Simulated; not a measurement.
# IrCl3 monolayer in a perpendicular field, part 3 of 4

Wanted: the out-of-plane response of the IrCl3 monolayer. A positive field points along +c.

Plane-wave DFT, PBE-D3(BJ), built-in PAW (the session's first sound run).

So far. Step 7 (Single point, field 0.25 V/Å): The dipole is 0.178 e·Å, and the gap 2.071 eV. Step 8 (Atoms held, field -0.25 V/Å): The dipole is -0.178 e·Å, and the gap 2.071 eV.

### Step 9. Response, atoms held

This step: plane-wave DFT, PBE-D3(BJ), built-in PAW; response to a field along the normal, atoms held.

The dipoles give the slope, and the difference of two potentials shows where the field is screened.

This step gave:

| Quantity | Value |
| --- | --- |
| equivalent conductor thickness p/(ε₀AE) | 4.046 Å |
| distance between the outer atoms | 2.598 Å |

The dipole of the cell by applied field:

| applied field (V/Å) | dipole of the cell (e·Å) |
| --- | --- |
| -0.250 | -0.178 |
| -0.030 | -0.0214 |
| 0.000 | 1.7e-6 |
| 0.030 | 0.0214 |
| 0.150 | 0.107 |
| 0.250 | 0.178 |

Local field over the applied field, running mean. From the potentials at -0.03 and 0.03 V/Å; running mean over 2.5 Å. The local field over applied field by z:

| z (Å) | local field over applied field |
| --- | --- |
| 4.5 | 1.000 |
| 5.0 | 0.998 |
| 5.5 | 0.994 |
| 6.0 | 0.983 |
| 6.5 | 0.949 |
| 7.0 | 0.871 |
| 7.5 | 0.736 |
| 8.0 | 0.569 |
| 8.5 | 0.398 |
| 9.0 | 0.258 |
| 9.5 | 0.166 |
| 10.0 | 0.119 |
| 10.5 | 0.114 |
| 11.0 | 0.154 |
| 11.5 | 0.236 |
| 12.0 | 0.367 |
| 12.5 | 0.535 |
| 13.0 | 0.706 |
| 13.5 | 0.848 |
| 14.0 | 0.938 |
| 14.5 | 0.978 |
| 15.0 | 0.993 |
| 15.5 | 0.998 |
| 16.0 | 0.999 |
| 16.5 | 1.000 |

Electrons, planar mean, per unit field. The induced electron density by z:

z (Å), induced electron density (e/Å³ per V/Å) and a bar from the least value:
```
     4.01    0.00000 ###############
     4.29    0.00000 ###############
     4.72    0.00000 ###############
     5.01    0.00001 ###############
     5.44    0.00002 ###############
     5.72    0.00004 ###############
     6.01    0.00007 ###############
     6.44    0.00020 ################
     6.72    0.00037 #################
     7.01    0.00068 ##################
     7.44    0.00158 ######################
     7.72    0.00250 ##########################
     8.15    0.00350 ##############################
     8.44    0.00279 ###########################
     8.73    0.00193 #######################
     9.15    0.00109 ####################
     9.44    0.00003 ###############
     9.73   -0.00098 ###########
    10.16   -0.00008 ###############
    10.44    0.00008 ###############
    10.87    0.00098 ###################
    11.16   -0.00003 ###############
    11.44   -0.00109 ##########
    11.87   -0.00193 #######
    12.16   -0.00279 ###
    12.44   -0.00350 
    12.87   -0.00250 ####
    13.16   -0.00158 ########
    13.59   -0.00068 ############
    13.88   -0.00037 #############
    14.16   -0.00020 ##############
    14.59   -0.00007 ###############
    14.88   -0.00004 ###############
    15.16   -0.00002 ###############
    15.59   -0.00001 ###############
    15.88    0.00000 ###############
    16.31    0.00000 ###############
    16.59    0.00000 ###############
```

The smaller of the gaps on the path and on the k-mesh, counted as 0 under 0.03 eV. The gap stays at 2.07 eV for applied field from -0.25 to 0.25 V/Å.

By hand: between -0.03 and 0.03 V/Å the dipole changes by 0.04273 e·Å, a slope of 0.7122 e·Å²/V. A perfect conductor of thickness t has p = ε₀AEt, so t = 180.95 × 0.7122 / 31.853 = 4.05 Å (e/ε₀ = 180.95 V·Å, A in Å²).

The induced dipole is that of a conductor 4.05 Å thick.

### Step 10. Relaxing in the field, field 0.1 V/Å

This step: plane-wave DFT, PBE-D3(BJ), built-in PAW.

Now the atoms may follow the field. A weak field makes forces of meV/Å to tens of meV/Å, so the force tolerance is set well below the usual one.

input.yaml

```yaml
crystal:
  lattice:
    - [6.0647378706, 0.0, 0.0]
    - [-3.0323689353, 5.2522170632, 0.0]
    - [0.0, 0.0, 20.598315505]
  atoms:
    - { symbol: Cl, position: [0.6488078944, 0.0, 0.4369289323] }
    - { symbol: Cl, position: [0.0, 0.6488078944, 0.4369289323] }
    - { symbol: Cl, position: [0.3511921056, 0.3511921056, 0.4369289323] }
    - { symbol: Ir, position: [0.3333333333, 0.6666666667, 0.5] }
    - { symbol: Ir, position: [0.6666666667, 0.3333333333, 0.5] }
    - { symbol: Cl, position: [0.3511921056, 0.0, 0.5630710677] }
    - { symbol: Cl, position: [0.0, 0.3511921056, 0.5630710677] }
    - { symbol: Cl, position: [0.6488078944, 0.6488078944, 0.5630710677] }
kpoints:
  mp_grid: { grid: [6, 6, 1] }
hamiltonian:
  xc: pbe
  dispersion: d3bj
scf:
  occupations: { method: fermi_dirac, width: 0.02585 }
  convergence: { dr2_threshold: 1.0e-10 }
efield:
  axis: 3
  dipole_correction: true
  ramp_position: 0.9379
  ramp_width: 0.1243
  amplitude: 0.1
relax:
  f_tol: 0.001
  max_steps: 60
output:
  write_potential: true
  write_density: true
  volumetric_format: npy
```

Launch:

```
$ dft run input.yaml --threads 4 --pin off --max-ram 6144MiB --backend cpu --events-out ev --progress --plain --runs-dir out
```

Numbers of over 12 decimals in the logs are rounded to 6 here.

The log of the run:

```text
[...]
Crystal: 8 atoms, lattice volume = 656.125 Å³
Basis set: ecut = 420 eV, 12771 PW (Γ), exchange–correlation on 90×90×288 points (8 copies of the dense FFT grid, shifted against one another)
Bands: 46, of which v1, the nominal top of the filled ones, is band 38 counted from 1 (37 counted from 0)
Symmetry: 6 space group operations
k-points: 7 of 36 (time reversal used)
[...]
SCF iter  11: F=-30353.066507 eV  HF=-30353.066507 eV  |F-HF|=7.64e-11  |Δ(HF+E_count)|=   1.80e-9  Δρ=6.65e-8  dr2=2.99e-11  ethr=1.00e-12  p=0.071 e·Å  D=1.96e-2 V/Å  ΔV_dip=-0.40 eV  dr2_dipole=2.93e-13  V_vac-E_F(+/−)=5.75/4.41 eV  ⟨swp⟩=7.0  Hψ=1786  notcnv=0
SCF 1 converged in 11 iterations: F = -30353.066507 eV  dr2 = 2.99e-11
[...]
relax step   1: F+E_penalty+E_count = -30353.06650705 eV  Δ(F+E_penalty+E_count) = +0.000e0 eV  max|allowed force component| = 1.960e-2 eV/Å  Δτ_max = 0.0000 Å  (11 SCF iters, accepted)
[...]
SCF iter   8: F=-30353.066564 eV  HF=-30353.066564 eV  |F-HF|=1.09e-11  |Δ(HF+E_count)|=  1.46e-11  Δρ=3.06e-8  dr2=4.41e-12  ethr=1.00e-12  p=0.072 e·Å  D=1.99e-2 V/Å  ΔV_dip=-0.41 eV  dr2_dipole=2.55e-14  V_vac-E_F(+/−)=5.75/4.41 eV  ⟨swp⟩=6.7  Hψ=1554  notcnv=0
SCF 2 converged in 8 iterations: F = -30353.066564 eV  dr2 = 4.41e-12
relax step   2: F+E_penalty+E_count = -30353.06656382 eV  Δ(F+E_penalty+E_count) = -5.677e-5 eV  max|allowed force component| = 9.067e-3 eV/Å  Δτ_max = 0.0024 Å  (8 SCF iters, accepted)
SCF iter   1: F=—  HF=-30353.066312 eV  |F-HF|=—  |Δ(HF+E_count)|=         —  Δρ=8.28e-5  dr2=2.31e-5  ethr=2.71e-7  p=0.072 e·Å  D=1.99e-2 V/Å  ΔV_dip=-0.41 eV  dr2_dipole=2.18e-6  V_vac-E_F(+/−)=5.75/4.41 eV  ⟨swp⟩=2.0  Hψ=602  notcnv=0  defer=27
[...]
SCF iter   8: F=-30353.066573 eV  HF=-30353.066573 eV  |F-HF|=2.18e-11  |Δ(HF+E_count)|=  1.82e-11  Δρ=2.88e-8  dr2=6.69e-12  ethr=1.00e-12  p=0.073 e·Å  D=2.00e-2 V/Å  ΔV_dip=-0.41 eV  dr2_dipole=7.44e-15  V_vac-E_F(+/−)=5.75/4.42 eV  ⟨swp⟩=6.3  Hψ=1526  notcnv=0
SCF 3 converged in 8 iterations: F = -30353.066573 eV  dr2 = 6.69e-12
relax step   3: F+E_penalty+E_count = -30353.06657340 eV  Δ(F+E_penalty+E_count) = -9.582e-6 eV  max|allowed force component| = 2.822e-3 eV/Å  Δτ_max = 0.0019 Å  (8 SCF iters, accepted)
SCF iter   1: F=—  HF=-30353.066312 eV  |F-HF|=—  |Δ(HF+E_count)|=         —  Δρ=2.28e-5  dr2=1.47e-6  ethr=2.83e-8  p=0.073 e·Å  D=2.00e-2 V/Å  ΔV_dip=-0.41 eV  dr2_dipole=6.56e-8  V_vac-E_F(+/−)=5.75/4.42 eV  ⟨swp⟩=2.0  Hψ=602  notcnv=0  defer=26
[...]
SCF iter   7: F=-30353.066576 eV  HF=-30353.066576 eV  |F-HF|=2.18e-11  |Δ(HF+E_count)|=  2.18e-11  Δρ=3.79e-8  dr2=1.55e-11  ethr=1.00e-12  p=0.073 e·Å  D=2.00e-2 V/Å  ΔV_dip=-0.41 eV  dr2_dipole=6.80e-14  V_vac-E_F(+/−)=5.75/4.42 eV  ⟨swp⟩=6.1  Hψ=1544  notcnv=0
SCF 4 converged in 7 iterations: F = -30353.066576 eV  dr2 = 1.55e-11
relax step   4: F+E_penalty+E_count = -30353.06657598 eV  Δ(F+E_penalty+E_count) = -2.575e-6 eV  max|allowed force component| = 3.721e-4 eV/Å  Δτ_max = 0.0006 Å  (7 SCF iters, accepted)
[...]
the band table was solved once a step of the walk had ended and its energy, with any forces and stress, was formed, with the checks that follow a solve (1818 applications of the Hamiltonian). They found nothing against the state; the energy, forces and stress were not computed again (output.eigenvalues in the input reference)
SCF converged after 7 iterations
Free energy (F): -30353.066576 eV
[...]
Internal energy: -30353.066576 eV  (E = F + TS)
E sigma→0 (E₀):  -30353.066576 eV
Fermi energy:    -1.765785 eV
Dipole field:    D = 0.020016 V/Å  (p = 0.072576 e·Å, saw-weighted, corrected)
Work function:   not extracted (applied field tilts the vacuum); planar V_es + V_field profile in the machine report
[...]
--- Forces (eV/Å), atoms counted from 1 ---
  atom   1  Cl    -0.00033282     0.00000000     0.00037279
  atom   2  Cl     0.00016641    -0.00028823     0.00037279
  atom   3  Cl     0.00016641     0.00028823     0.00037279
  atom   4  Ir    -0.00000000     0.00000000    -0.00016309
  atom   5  Ir    -0.00000000    -0.00000000    -0.00016309
  atom   6  Cl     0.00020845     0.00000000    -0.00026209
  atom   7  Cl    -0.00010422     0.00018052    -0.00026209
  atom   8  Cl    -0.00010422    -0.00018052    -0.00026209
  max |Σ_I F_I| component: 5.92e-6 eV/Å
--- Band table (eV; the first three rows and the last of 7) ---
  k-point 0: bands = [... 34 lower, -3.4624, -3.1836, -2.9091, -2.9091, -0.6124, -0.6124, -0.3627, -0.3627, ... 4 higher]
  k-point 1: bands = [... 34 lower, -3.3684, -3.0893, -2.9337, -2.9030, -0.6294, -0.6087, -0.4887, -0.3804, ... 4 higher]
  k-point 2: bands = [... 34 lower, -3.3530, -3.0059, -2.8906, -2.8375, -0.6744, -0.6429, -0.5328, -0.4433, ... 4 higher]
  k-point 6: bands = [... 34 lower, -3.3957, -3.0926, -2.8633, -2.8633, -0.6762, -0.5766, -0.5766, -0.3514, ... 4 higher]
--- Relaxed structure (4 steps of the walk, 4 accepted, 0 SCFs on fresh bases) ---
  F+E_penalty+E_count = -30353.06657598 eV   max|allowed force component| = 3.721e-4 eV/Å
  atoms:
    - { symbol: Cl, position: [0.649319, 0, 0.436935] }
    - { symbol: Cl, position: [-5.551115123125783e-17, 0.649319, 0.436935] }
    - { symbol: Cl, position: [0.350681, 0.350681, 0.436935] }
    - { symbol: Ir, position: [0.333333, 0.666667, 0.500002] }
    - { symbol: Ir, position: [0.666667, 0.333333, 0.500002] }
    - { symbol: Cl, position: [0.351580, 0, 0.563063] }
    - { symbol: Cl, position: [-2.7755575615628914e-17, 0.351580, 0.563063] }
    - { symbol: Cl, position: [0.648420, 0.648420, 0.563063] }
```

Elapsed: 12 s, on 4 threads of Intel Xeon Platinum 8488C (Sapphire Rapids), shared host; peak memory 1.1 GiB; 44 s of CPU time.

No atom moved by 0.005 Å in the relaxation.

Numbers from this step:

- gap on the k-mesh: 2.082 eV
- dipole along the normal: 0.07258 e·Å

The relaxation took 4 steps and lowered the energy by 6.9e-5 eV; the largest force on the free atoms ends at 3.7e-4 eV/Å.

The dipole is 0.0726 e·Å, and the gap on the mesh 2.082 eV.

### Step 11. Relaxing in the field, field -0.1 V/Å

The opposite sign, again from the field-free geometry; the difference of the two cancels what relaxes without a field.

input.yaml: that of step 10 with these lines changed.

```diff
@@ -27,3 +27,3 @@
   ramp_width: 0.1243
-  amplitude: 0.1
+  amplitude: -0.1
 relax:
```

The log of the run:

```text
[...]
Crystal: 8 atoms, lattice volume = 656.125 Å³
Basis set: ecut = 420 eV, 12771 PW (Γ), exchange–correlation on 90×90×288 points (8 copies of the dense FFT grid, shifted against one another)
Bands: 46, of which v1, the nominal top of the filled ones, is band 38 counted from 1 (37 counted from 0)
Symmetry: 6 space group operations
k-points: 7 of 36 (time reversal used)
[...]
- { symbol: Cl, position: [5.551115123125783e-17, 0.648420, 0.436937] }
    - { symbol: Cl, position: [0.351580, 0.351580, 0.436937] }
    - { symbol: Ir, position: [0.333333, 0.666667, 0.499998] }
    - { symbol: Ir, position: [0.666667, 0.333333, 0.499998] }
    - { symbol: Cl, position: [0.350681, 0, 0.563065] }
    - { symbol: Cl, position: [-2.7755575615628914e-17, 0.350681, 0.563065] }
    - { symbol: Cl, position: [0.649319, 0.649319, 0.563065] }
[key lines of the parts left out:]
SCF converged after 7 iterations
Free energy (F): -30353.066576 eV
Fermi energy:    -1.765620 eV
Dipole field:    D = -0.020016 V/Å  (p = -0.072576 e·Å, saw-weighted, corrected)
```

Elapsed: 11 s, on 4 threads; peak memory 1 GiB.

No atom moved by 0.005 Å in the relaxation.

This step gave:

| Property | Result |
| --- | --- |
| dipole along the normal | -0.07258 e·Å |

The relaxation took 4 steps and lowered the energy by 6.9e-5 eV; the largest force on the free atoms ends at 3.7e-4 eV/Å.

The dipole is -0.0726 e·Å, and the gap on the mesh 2.082 eV.

### Step 12. Response, atoms relaxed

This step: plane-wave DFT, PBE-D3(BJ), built-in PAW; response to a field along the normal, atoms relaxed.

The same analysis on the two relaxed runs holds the ionic part too; their mesh is coarser, so small differences from the held value can come from that.

Numbers from this step:

```
equivalent conductor thickness p/(ε₀AE) : 4.123 Å
```

Dipole of the cell against applied field:

| applied field (V/Å) | dipole of the cell (e·Å) |
| --- | --- |
| -0.1000 | -0.0726 |
| 0.1000 | 0.0726 |

Local field over the applied field, running mean. From the potentials at -0.1 and 0.1 V/Å; running mean over 2.5 Å. Table of local field over applied field by z:

| z (Å) | local field over applied field |
| --- | --- |
| 4.01 | 1.000 |
| 4.43 | 1.000 |
| 4.86 | 0.999 |
| 5.29 | 0.997 |
| 5.72 | 0.991 |
| 6.15 | 0.976 |
| 6.58 | 0.940 |
| 7.01 | 0.866 |
| 7.44 | 0.750 |
| 7.87 | 0.608 |
| 8.30 | 0.457 |
| 8.73 | 0.318 |
| 9.15 | 0.208 |
| 9.58 | 0.137 |
| 10.01 | 0.101 |
| 10.59 | 0.101 |
| 11.01 | 0.137 |
| 11.44 | 0.208 |
| 11.87 | 0.318 |
| 12.30 | 0.457 |
| 12.73 | 0.608 |
| 13.16 | 0.750 |
| 13.59 | 0.866 |
| 14.02 | 0.940 |
| 14.45 | 0.976 |
| 14.88 | 0.991 |
| 15.31 | 0.997 |
| 15.73 | 0.999 |
| 16.16 | 1.000 |
| 16.59 | 1.000 |

Electrons, planar mean, per unit field. Induced electron density against z:

| z (Å) | induced electron density (e/Å³ per V/Å) |
| --- | --- |
| 4.01 | 5.7e-7 |
| 4.43 | 1.5e-6 |
| 4.86 | 4.6e-6 |
| 5.29 | 1.3e-5 |
| 5.72 | 3.7e-5 |
| 6.15 | 1.0e-4 |
| 6.58 | 2.7e-4 |
| 7.01 | 6.9e-4 |
| 7.44 | 0.00161 |
| 7.87 | 0.00308 |
| 8.30 | 0.00352 |
| 8.73 | 0.00201 |
| 9.15 | 8.7e-4 |
| 9.58 | -0.00113 |
| 10.01 | -9.7e-4 |
| 10.59 | 9.7e-4 |
| 11.01 | 0.00113 |
| 11.44 | -8.7e-4 |
| 11.87 | -0.00201 |
| 12.30 | -0.00352 |
| 12.73 | -0.00308 |
| 13.16 | -0.00161 |
| 13.59 | -6.9e-4 |
| 14.02 | -2.7e-4 |
| 14.45 | -1.0e-4 |
| 14.88 | -3.7e-5 |
| 15.31 | -1.3e-5 |
| 15.73 | -4.6e-6 |
| 16.16 | -1.5e-6 |
| 16.59 | -5.7e-7 |

The induced dipole is that of a conductor 4.12 Å thick.

### Step 13. With spin-orbit coupling, k-mesh 6×6×1

This step: plane-wave DFT, PBE, fully relativistic PAW with spin-orbit coupling.

Heavy atoms split their bands by spin-orbit coupling, so this run uses fully relativistic files and two-component states.

input.yaml, the sections that differ from step 11:

```yaml
kpoints:
  mp_grid: { grid: [6, 6, 1] }
  band_path: { path: [[0, 0, 0], [0.12, 0, 0]], npoints: 24 }
hamiltonian:
  xc: pbe
  pseudopotentials: { kind: paw_fr }
magnetization:
  noncollinear: true
  spin_orbit: true
scf:
  occupations: { method: fermi_dirac, width: 0.02585 }
  convergence: { dr2_threshold: 1.0e-09 }
efield:
  axis: 3
  dipole_correction: true
  ramp_position: 0.97
  ramp_width: 0.06
  amplitude: 0
# crystal, output: as in step 11
# relax: removed
```

The log of the run:

```text
[...]
non-collinear run that drives no moment, with spin-orbit: no starting moment large enough to seed its density (crystal.atoms[].spin), no starting occupations that ask for one, no magnetisation constraint and no magnetic field, so the semilocal B_xc is pinned to zero
Crystal: 8 atoms, lattice volume = 656.125 Å³
Basis set: ecut = 420 eV, 12771 PW (Γ)
Bands: 92, of which v1, the nominal top of the filled ones, is band 76 counted from 1 (75 counted from 0)
Symmetry: 6 space group operations + 6 with time reversal
k-points: 7 of 36 (time reversal used)
Projection manifold: j_resolved (fully-relativistic pseudo-atomic orbitals)
[...]
SCF iter   1: F=—  HF=-30415.739276 eV  |F-HF|=—  |Δ(HF+E_count)|=         —  Δρ=2.90e-2  dr2=1.40e0  dr2_m=0.00e0 (ungated)  ethr=1.84e-3  |M|=0.00e0 ∫|m|=0.00e0 μB  |m|>n=0.0e0 m-floor=0.0e0 τ_xc=0.0e0  β_m=0.30  p=0.000 e·Å  D=1.46e-14 V/Å  ΔV_dip=-0.00 eV  dr2_dipole=6.31e-12  V_vac-E_F(+/−)=5.50/5.50 eV  ⟨swp⟩=1.9  Hψ=4477  notcnv=0
[...]
spin=Noncollinear: Resta preconditioning applied to the charge; magnetization (m_x, m_y, m_z) channels mix plain (no charge-response kernel on spin).
SCF iter   2: F=—  HF=-30415.592506 eV  |F-HF|=—  |Δ(HF+E_count)|=   1.47e-1  Δρ=2.04e-2  dr2=6.79e-1  dr2_m=0.00e0 (ungated)  ethr=1.84e-3  |M|=0.00e0 ∫|m|=0.00e0 μB  |m|>n=0.0e0 m-floor=0.0e0 τ_xc=0.0e0  β_m=0.65  p=0.000 e·Å  D=3.04e-7 V/Å  ΔV_dip=-0.00 eV  dr2_dipole=6.45e-11  V_vac-E_F(+/−)=5.33/5.33 eV  ⟨swp⟩=1.0  Hψ=644  notcnv=0
[...]
SCF iter  11: F=-30415.492578 eV  HF=-30415.492578 eV  |F-HF|=9.09e-11  |Δ(HF+E_count)|=  2.66e-10  Δρ=1.11e-7  dr2=1.66e-10  dr2_m=0.00e0 (ungated)  ethr=1.32e-12  |M|=0.00e0 ∫|m|=0.00e0 μB  |m|>n=0.0e0 m-floor=0.0e0 τ_xc=0.0e0  p=-0.000 e·Å  D=-3.92e-7 V/Å  ΔV_dip=0.00 eV  dr2_dipole=2.00e-11  V_vac-E_F(+/−)=5.00/5.00 eV  ⟨swp⟩=12.6  Hψ=1907  notcnv=0
SCF 1 converged in 11 iterations: F = -30415.492578 eV  dr2 = 1.66e-10
[...]
SCF converged after 11 iterations
Magnetization: |M| = 0.0000 μB,  M = (+0.0000, +0.0000, +0.0000) μB
Absolute magnetization: 0.0000 μB (∫|m|)
  site 0: m = (+0.0000, +0.0000, +0.0000) μB, |m| = 0.0000 μB  (R = 0.97 Å)
  site 1: m = (+0.0000, +0.0000, +0.0000) μB, |m| = 0.0000 μB  (R = 0.97 Å)
  site 2: m = (+0.0000, +0.0000, +0.0000) μB, |m| = 0.0000 μB  (R = 0.97 Å)
  site 3: m = (+0.0000, +0.0000, +0.0000) μB, |m| = 0.0000 μB  (R = 0.97 Å)
  site 4: m = (+0.0000, +0.0000, +0.0000) μB, |m| = 0.0000 μB  (R = 0.97 Å)
  site 5: m = (+0.0000, +0.0000, +0.0000) μB, |m| = 0.0000 μB  (R = 0.97 Å)
  site 6: m = (+0.0000, +0.0000, +0.0000) μB, |m| = 0.0000 μB  (R = 0.97 Å)
  site 7: m = (+0.0000, +0.0000, +0.0000) μB, |m| = 0.0000 μB  (R = 0.97 Å)
Free energy (F): -30415.492578 eV
[...]
Internal energy: -30415.492578 eV  (E = F + TS)
E sigma→0 (E₀):  -30415.492578 eV
Fermi energy:    -1.650766 eV
Dipole field:    D = 0.000003 V/Å  (p = 0.000011 e·Å, saw-weighted, corrected)
Work function:   Φ+ = 5.0028 eV   Φ− = 5.0029 eV
[...]
--- Band table (eV; the first three rows and the last of 7) ---
  k-point 0: bands = [... 72 lower, -2.9704, -2.9704, -2.6687, -2.6687, -0.6069, -0.6069, -0.4961, -0.4961, ... 12 higher]
  k-point 1: bands = [... 72 lower, -2.8557, -2.8557, -2.6849, -2.6849, -0.6226, -0.6226, -0.5164, -0.5164, ... 12 higher]
  k-point 2: bands = [... 72 lower, -2.8043, -2.8043, -2.6332, -2.6332, -0.6661, -0.6661, -0.5592, -0.5592, ... 12 higher]
  k-point 6: bands = [... 72 lower, -2.7605, -2.7605, -2.6688, -2.6688, -0.6515, -0.6515, -0.5369, -0.5369, ... 12 higher]
```

It took 82 s on 4 threads; peak memory 3.9 GiB.

This step gave:

- gap on the k-mesh: 1.901 eV
- dipole along the normal: 1.06e-5 e·Å
- gap along the path: 2.054 eV
- smallest direct gap along the path: 2.062 eV
- ionisation energy, upper face: 5.935 eV
- electron affinity, upper face: 4.034 eV
- gap, the smaller of path and mesh: 1.901 eV

The electronic bands at the labelled points (eV, zero at the Fermi level of the run, which the smearing sets inside the gap):

| point | band 73 | band 74 | band 75 | band 76 | band 77 | band 78 | band 79 | band 80 |
| --- | --- | --- | --- | --- | --- | --- | --- | --- |
| Γ | -1.32 | -1.32 | -1.02 | -1.02 | 1.04 | 1.04 | 1.15 | 1.15 |
| halfway | -1.30 | -1.30 | -1.02 | -1.02 | 1.04 | 1.04 | 1.15 | 1.15 |
| end | -1.25 | -1.25 | -1.03 | -1.03 | 1.04 | 1.04 | 1.14 | 1.14 |

The gap is 1.90 eV, with the valence edge 5.93 eV and the conduction edge 4.03 eV under the upper vacuum level.

(Continued in part 4 of 4.)

[Logs are printed without paths, hosts, clocks, repeated set-up lines and the standing remarks that a program may print on its own settings, such as how far it seeks lower states.]

[Hosts, paths, dates, database ids (printed as entryN), source tags and the programs' standing remarks are cut or masked in the printed files.]

[Maps of the electrostatic potential energy from the program leave out the sawtooth potential of an applied field or a dipole correction, so their vacuum need not be flat; planar profiles and work functions include it.]
